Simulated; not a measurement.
```xyz
7
Lattice="3.675 0.000 0.000 -1.837 3.183 0.000 0.000 0.000 49.978" Properties=species:S:1:pos:R:3 subject="The stack of Ga2SSe under 1T-SnS2, shifted by a third of the diagonal between two gates" method="plane-wave DFT, PBE-D3(BJ), built-in PAW (and 1 further level or step)" program="unnamed code" settings_of_one_run="cutoff 420 eV, 24×24×1 k-mesh, Fermi-Dirac occupations, smearing width 0.02585 eV, 2 layers, stack of Ga2SSe under 1T-SnS2, shifted by a third of the diagonal, gates two, opposite, displacement field 0, distance from the layer to a gate 4 Å" cost="8 runs, 26 min in all on 4 threads of Arm Neoverse N1, shared host (the runs of this entry)" notes="Spin-orbit coupling is left out, which matters for the bands of elements this heavy." gap_with_uncharged_gates="0.870 eV" electrostatic_distance_between_the_gates="7.49 Å" geometric_distance_between_the_gates="18.7 Å" gap_at_4p34_v_nm="1.30 eV"
Se    0.000    2.122   19.650
Ga    0.000    0.000   20.874
Ga    0.000    0.000   23.320
S     0.000    2.122   24.367
S     0.000    0.000   27.371
Sn    0.000    2.122   28.849
S     1.837    1.061   30.328
```

[Logs are printed without paths, hosts, clocks, repeated set-up lines and the standing remarks that a program may print on its own settings, such as how far it seeks lower states.]

[Hosts, paths, dates, database ids (printed as entryN), source tags and the programs' standing remarks are cut or masked in the printed files.]

[Maps of the electrostatic potential energy from the program leave out the sawtooth potential of an applied field or a dipole correction, so their vacuum need not be flat; planar profiles and work functions include it.]
